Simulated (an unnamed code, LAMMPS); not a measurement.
# Glassy 63SiO2-14B2O3-11Na2O-11CaO (mol %) (111 atoms): a short ab initio trajectory, part 2 of 2

How do the atoms of glassy 63SiO2-14B2O3-11Na2O-11CaO (mol %) (111 atoms) move, and what local order do they keep?

unnamed code; Kohn-Sham DFT, PBE, PAW (set soft_2), plane waves.

The cell: 22 Si, 10 B, 8 Na, 4 Ca and 67 O. The quench rate of 300 K/ps is orders of magnitude faster than experiment. The network of bonds at the start is that of the classical potential that made the cell. Sampling is at Γ alone, for a cell whose shortest periodic width is 11 Å.

So far, density (g/cm³): step 5 (local order late in the run) 2.52.

### 6. Single point at the last frame

The last frame is solved once more, with the analyses that the dynamics left out.

Contents of input.yaml:

```yaml
crystal:
  lattice:
    - [11.21943, 0.0, 0.0]
    - [0.0, 11.21943, 0.0]
    - [0.0, 0.0, 11.21943]
  atoms:
    - { symbol: Si, position: [0.40607, 0.42043, 0.95159] }
    - { symbol: Si, position: [0.50444, 0.24548, 0.55555] }
    - { symbol: Si, position: [0.34344, 0.85364, 0.28282] }
    - { symbol: Si, position: [0.03679, 0.73721, 0.60184] }
    - { symbol: Si, position: [0.34348, 0.91908, 0.88896] }
    - { symbol: Si, position: [0.89827, 0.78502, 0.25747] }
    - { symbol: Si, position: [0.44367, 0.00452, 0.65209] }
    - { symbol: Si, position: [0.7049, 0.93983, 0.1331] }
    - { symbol: Si, position: [0.46122, 0.07825, 0.16752] }
    - { symbol: Si, position: [0.13349, 0.33269, 0.31026] }
    - { symbol: Si, position: [0.50959, 0.61198, 0.82418] }
    - { symbol: Si, position: [0.85604, 0.97676, 0.91286] }
    - { symbol: Si, position: [0.30451, 0.36355, 0.70475] }
    - { symbol: Si, position: [0.03354, 0.12023, 0.43081] }
    - { symbol: Si, position: [0.90663, 0.72334, 0.97521] }
    - { symbol: Si, position: [0.12714, 0.59209, 0.95185] }
    - { symbol: Si, position: [0.65001, 0.37512, 0.86591] }
    - { symbol: Si, position: [0.41916, 0.45, 0.20096] }
    - { symbol: Si, position: [0.80996, 0.49086, 0.04337] }
    - { symbol: Si, position: [0.20125, 0.11302, 0.6398] }
    - { symbol: Si, position: [0.08533, 0.46668, 0.56536] }
    - { symbol: Si, position: [0.74068, 0.62009, 0.41543] }
    - { symbol: B, position: [0.64177, 0.55289, 0.21] }
    - { symbol: B, position: [0.11142, 0.02626, 0.86419] }
    - { symbol: B, position: [0.2853, 0.65961, 0.14929] }
    - { symbol: B, position: [0.38202, 0.26288, 0.33827] }
    - { symbol: B, position: [0.04661, 0.37669, 0.07611] }
    - { symbol: B, position: [0.10679, 0.8786, 0.39091] }
    - { symbol: B, position: [0.22307, 0.71523, 0.77048] }
    - { symbol: B, position: [0.54947, 0.80719, 0.98151] }
    - { symbol: B, position: [0.56037, 0.72761, 0.34112] }
    - { symbol: B, position: [0.78538, 0.09107, 0.39869] }
    - { symbol: Na, position: [0.62452, 0.32184, 0.31436] }
    - { symbol: Na, position: [0.58164, 0.51933, 0.59966] }
    - { symbol: Na, position: [0.3612, 0.7707, 0.54223] }
    - { symbol: Na, position: [0.83271, 0.37876, 0.49926] }
    - { symbol: Na, position: [0.84882, 0.5753, 0.72768] }
    - { symbol: Na, position: [0.78041, 0.85347, 0.57264] }
    - { symbol: Na, position: [0.0483, 0.34538, 0.81411] }
    - { symbol: Na, position: [0.12342, 0.85683, 0.09017] }
    - { symbol: Ca, position: [0.24155, 0.2079, 0.09583] }
    - { symbol: Ca, position: [0.57113, 0.13218, 0.88221] }
    - { symbol: Ca, position: [0.74088, 0.12993, 0.63091] }
    - { symbol: Ca, position: [0.89612, 0.19414, 0.14592] }
    - { symbol: O, position: [0.6347, 0.28183, 0.52108] }
    - { symbol: O, position: [0.73874, 0.38284, 0.98385] }
    - { symbol: O, position: [0.24019, 0.23227, 0.71301] }
    - { symbol: O, position: [0.42749, 0.1174, 0.03013] }
    - { symbol: O, position: [0.35783, 0.37553, 0.08763] }
    - { symbol: O, position: [0.03479, 0.83444, 0.27784] }
    - { symbol: O, position: [0.56677, 0.7328, 0.88566] }
    - { symbol: O, position: [0.11661, 0.16585, 0.54268] }
    - { symbol: O, position: [0.37997, 0.98499, 0.23735] }
    - { symbol: O, position: [0.22112, 0.45716, 0.63111] }
    - { symbol: O, position: [0.08398, 0.00574, 0.37076] }
    - { symbol: O, position: [0.17957, 0.7579, 0.66349] }
    - { symbol: O, position: [0.72573, 0.01857, 0.46078] }
    - { symbol: O, position: [0.30523, 0.39486, 0.8512] }
    - { symbol: O, position: [0.85048, 0.69886, 0.35819] }
    - { symbol: O, position: [0.62067, 0.71067, 0.44634] }
    - { symbol: O, position: [0.03346, 0.22639, 0.32751] }
    - { symbol: O, position: [0.11915, 0.05222, 0.74939] }
    - { symbol: O, position: [0.78522, 0.15005, 0.2971] }
    - { symbol: O, position: [0.05681, 0.25424, 0.04307] }
    - { symbol: O, position: [0.29886, 0.78233, 0.15858] }
    - { symbol: O, position: [0.68821, 0.52423, 0.32725] }
    - { symbol: O, position: [0.05032, 0.71311, 0.94618] }
    - { symbol: O, position: [0.33153, 0.57015, 0.21789] }
    - { symbol: O, position: [0.07787, 0.45857, 0.96524] }
    - { symbol: O, position: [0.99865, 0.01873, 0.92034] }
    - { symbol: O, position: [0.45588, 0.79655, 0.35532] }
    - { symbol: O, position: [0.11649, 0.41514, 0.43018] }
    - { symbol: O, position: [0.44279, 0.88255, 0.99457] }
    - { symbol: O, position: [0.79278, 0.88897, 0.23807] }
    - { symbol: O, position: [0.05565, 0.60497, 0.54613] }
    - { symbol: O, position: [0.84465, 0.59857, 0.93549] }
    - { symbol: O, position: [0.51448, 0.32792, 0.91353] }
    - { symbol: O, position: [0.69188, 0.26514, 0.78853] }
    [... 27 atom lines left out ...]
    - { symbol: O, position: [0.77864, 0.56451, 0.5424] }
    - { symbol: O, position: [0.89958, 0.14314, 0.48466] }
    - { symbol: O, position: [0.23506, 0.85155, 0.37818] }
    - { symbol: O, position: [0.52248, 0.12785, 0.64427] }
    - { symbol: O, position: [0.2109, 0.99175, 0.93615] }
    - { symbol: O, position: [0.56144, 0.47186, 0.15943] }
kpoints:
  mp_grid: { grid: [1, 1, 1] }
hamiltonian:
  xc: pbe
scf:
  occupations: { method: fixed }
output:
  forces: true
  stress: true
  populations: true
  dos:
    method: { smearing: { sigma: 0.08 } }
    de: 0.1
    projected: { site_lists: { B: [B], Ca: [Ca], Na: [Na], O: [O], Si: [Si] } }
  eigenvalues: true
  write_density: true
  write_potential: true
  volumetric_format: npy
```

Launch:

```sh
dft run input.yaml --threads 4 --pin off --max-ram 8192MiB --backend cpu --events-out ev --progress --plain --runs-dir out
```

Run time: 23 s. Hardware: 4 threads of Arm Neoverse V2, shared host; peak memory 1.9 GiB; 90 s of CPU time.

Read from the output:

| Item | Value |
| --- | --- |
| free energy | -72834.5076 eV |
| free energy per atom | -656.1667 eV/atom |
| SCF cycles | 9 |
| pressure | 2.619 GPa |
| r.m.s. force component | 0.9207 eV/Å |
| longest force | 3.448 eV/Å |
| Fermi energy | 4.063 eV |
| gap (highest filled to lowest empty level) | 3.403 eV |
| spilling of the projection | 0.01133 |

Length of the force by element:

```tsv
element	coordination	atoms	mean length of the force (eV/Å)	spread	least	most
B	all	10	1.87	0.785	0.594	3.08
Ca	all	4	0.747	0.352	0.350	1.28
Na	all	8	0.47	0.137	0.280	0.728
O	all	67	1.33	0.678	0.335	3.25
Si	all	22	1.80	0.865	0.542	3.45
```

Löwdin charges by element (they lack the spilled electrons, 0.065 e an atom on average):

```tsv
element	coordination	atoms	mean charge (e)	spread	least	most
B	all	10	0.592	0.0541	0.487	0.662
Ca	all	4	1.79	0.009	1.78	1.80
Na	all	8	0.810	0.0111	0.790	0.825
O	all	67	-0.745	0.126	-0.995	-0.472
Si	all	22	1.70	0.0408	1.64	1.78
```

Density of states as counts of states in windows of 1 eV (from the Fermi level), total and the larger projections:

```tsv
from (eV)	to (eV)	total	O p	Si p
-14	-11	0.0	0.0	0.0
-11	-10	6.1	4.1	0.2
-10	-9	16.9	11.4	0.7
-9	-8	17.8	12.4	1.5
-8	-7	27.2	19.7	3.5
-7	-6	34.5	25.8	4.6
-6	-5	31.1	23.8	2.5
-5	-4	48.3	40.0	2.7
-4	-3	65.3	58.3	2.3
-3	-2	75.2	70.0	1.6
-2	-1	54.5	51.5	0.8
-1	0	24.4	23.0	0.6
0	1	0.7	0.7	0.0
1	3	0.0	0.0	0.0
3	4	2.0	0.1	0.0
4	5	11.2	0.8	0.9
```

The curve was stored every 0.10 eV, coarse against its broadening of 0.08 eV, so these counts are rough.

With fixed occupations the program's Fermi level is the highest filled level; weight inside the gap is the broadening of levels at its edges.

Between -26 and -14 eV lie 206 more states.

The levels nearest the highest filled one (over half full), pooled over k-points and spins:

```tsv
level less the highest filled one (eV)	occupation
-0.609	2
-0.465	2
-0.407	2
-0.344	2
-0.159	2
0	2
3.40	0
4.39	0
4.50	0
4.70	0
4.87	0
4.90	0
```

Valence density in the bc plane at fractional x = 0.039, with atoms of Si and B and Na and O within 0.2 Å of it. It is the smooth field of the valence electrons, not physical close to the nuclei.

Values in units of 1e0 e/Å³, 13 rows by 16 columns, each cell a mean:
```
 1.9  0.5  0.1  0.2  0.3  0.2  0.7  2.6  0.8  0.2  1.3  5.1  1.5  0.1  0.1  0.6
 1.7  0.5  0.0  0.0  0.2  2.3  0.7  0.3  0.1  0.1  0.4  1.1  0.4  0.0  0.1  0.6
 0.3  0.2  0.0  0.0  0.6 10.0  2.9  0.0  0.0  0.0  0.0  0.0  0.0  0.0  0.0  0.1
 0.2  0.2  0.0  0.0  0.0  0.3  0.3  0.1  0.0  0.0  0.1  0.1  0.2  0.1  0.0  0.0
 0.0  0.1  0.1  0.0  0.0  0.4  1.2  0.6  0.2  0.3  0.3  0.2  0.3  0.1  0.0  0.0
 0.0  0.1  0.4  0.2  0.1  0.2  0.6  0.4  0.7  3.7  2.5  0.4  0.6  1.4  0.5  0.0
 0.1  0.2  0.4  0.2  0.0  0.1  0.3  0.3  0.4  1.7  1.1  0.2  1.1  5.2  1.9  0.1
 1.3  0.4  0.3  0.7  0.3  0.2  0.4  0.3  0.1  0.0  0.0  0.0  0.2  0.8  0.5  0.7
 1.4  0.4  0.8  4.8  2.6  0.3  0.1  0.1  0.0  0.0  0.0  0.0  0.5  2.0  0.7  0.8
 0.1  0.1  0.2  1.3  0.8  0.2  0.2  0.1  0.0  0.0  0.0  0.1  1.3  5.0  1.2  0.1
 0.0  0.0  0.0  0.1  0.1  0.2  0.6  0.3  0.0  0.0  0.0  0.0  0.2  0.4  0.2  0.0
 0.0  0.0  0.1  0.8  1.3  0.6  0.5  0.2  0.0  0.0  0.0  0.0  0.1  0.1  0.1  0.0
 0.1  0.1  0.1  2.2  4.0  0.9  0.6  0.9  0.3  0.1  0.3  0.6  0.3  0.1  0.0  0.1
```
Columns run along b (11.2 Å), rows up along c (11.2 Å). Atoms in or near the plane, at fractional coordinates: Si at (0.74, 0.60), Si at (0.12, 0.43), B at (0.38, 0.08), Na at (0.35, 0.81), O at (0.83, 0.28), O at (0.23, 0.33), O at (0.25, 0.04), O at (0.71, 0.95), O at (0.60, 0.55), O at (0.84, 0.50).

Electrostatic potential energy in the bc plane at fractional x = 0.039, with atoms of Si and B and Na and O within 0.2 Å of it. With pseudopotentials it is smooth inside the atoms' cores, unlike the true potential.

Ten even steps from '0' (-43 eV) to '9' (11 eV), each cell a mean:
```
77999999899986236877751148999998
23799999999998558877751048999996
34799999987788999888887689999997
77899999862137999999999999999998
88999999850017899999999999999999
99999999875468999999999999999999
99999999999899999999999999999999
99999999999988999999987668999999
99999999999976778899862003799999
99999999999986325765550001699999
99998999999985113620154124558999
98766789999987556852478775103899
97410368999998888999999996214899
86100058999999999999999999877898
45411355799999999999999999877886
56776610168889999999999999778886
99999721267889999999999995115999
99999987788889999999999994005999
99999999999999999999999998668999
99999999999888999999999999999999
99999999998657899999999999988999
99999996565102799999999999888899
99999972024102789999999999888899
99999984247666678888887789999999
```
Columns run along b (11.2 Å; values clipped at the 3rd and 97th percentile), rows up along c (11.2 Å). Atoms in or near the plane, at fractional coordinates: Si at (0.74, 0.60), Si at (0.12, 0.43), B at (0.38, 0.08), Na at (0.35, 0.81), O at (0.83, 0.28), O at (0.23, 0.33), O at (0.25, 0.04), O at (0.71, 0.95), O at (0.60, 0.55), O at (0.84, 0.50).

Mean Löwdin charges: B +0.59, Ca +1.79, Na +0.81, O -0.74, Si +1.70 e (they miss 1.1 % of the electrons, so they add up to more than the cell's charge).

The surroundings of Si22, which bears the longest force, nearest first, numbered as they follow in the input and with coordinates relative to it.

```tsv
atom	x	y	z	distance (Å)	bonds	Löwdin charge (e)	Fx	Fy	Fz (eV/Å)
Si22	0.00	0.00	0.00	0.00	4	1.66	0.49	1.13	3.22
O66	-0.59	-1.08	-0.99	1.58	4	-0.69	-0.21	-2.94	-0.67
O106	0.43	-0.62	1.42	1.61	4	-0.97	-0.73	0.15	-1.13
O59	1.23	0.88	-0.64	1.65	2	-0.77	-0.29	-0.71	0.44
O60	-1.35	1.02	0.35	1.72	4	-0.59	1.37	-0.58	-0.53
B31	-2.02	1.21	-0.83	2.50	3	0.58	-1.54	0.61	-0.40
B23	-1.11	-0.75	-2.30	2.67	4	0.57	-0.06	3.01	0.64
O83	-1.75	0.69	-2.05	2.78	2	-0.47	-0.02	-1.12	-0.16
Na34	-1.78	-1.13	2.07	2.96	6	0.81	-0.02	-0.20	-0.37
Na36	1.03	-2.71	0.94	3.05	5	0.80	0.16	-0.35	0.08
Si6	1.77	1.85	-1.77	3.11	4	1.74	0.95	1.36	-2.39
Na38	0.45	2.62	1.76	3.19	3	0.81	-0.23	-0.35	0.10
O90	-0.07	-0.54	-3.21	3.26	2	-0.61	0.82	0.11	-0.13
```

The column of bonds counts only the pairs O-Si within 2.16 Å, O-B within 1.83 Å, O-Na within 3.02 Å, O-Ca within 2.83 Å; other neighbours, such as metal atoms beside each other in a compound, aren't counted, and periodic images can show an atom twice.

### 7. Summary of results

```yaml
mean_temperature_second_half: 447 K
temperature_swing_second_half: 27.55 K
free_energy_per_atom: -656.1667 eV/atom
pressure: 2.619 GPa
r_m_s_force_component: 0.9207 eV/Å
spacing_of_highest_filled_and_lowest_empty_level: 3.403 eV
wall_time_of_the_3_dft_runs: 33 min
```

In words: Over the second half of 214 fs the temperature averages 447 K with swings of 28 K r.m.s. The run spans 0.21 ps, too short for its means to be equilibrium values. 82 % of the oxygens bridge two formers (Si and B) and 18 % are non-bridging. The highest filled and lowest empty levels differ by 3.40 eV (at Γ alone); a semilocal functional tends to put such gaps too low. In a disordered cell it changes from sample to sample, and tail or defect levels can set it.

Caveats: The pressure of 2.6 GPa is that of one thermal frame at a volume set beforehand, without the kinetic term.

[Logs are printed without paths, hosts, clocks, repeated set-up lines and the standing remarks that a program may print on its own settings, such as how far it seeks lower states.]

[Hosts, paths, dates, database ids (printed as entryN), source tags and the programs' standing remarks are cut or masked in the printed files.]
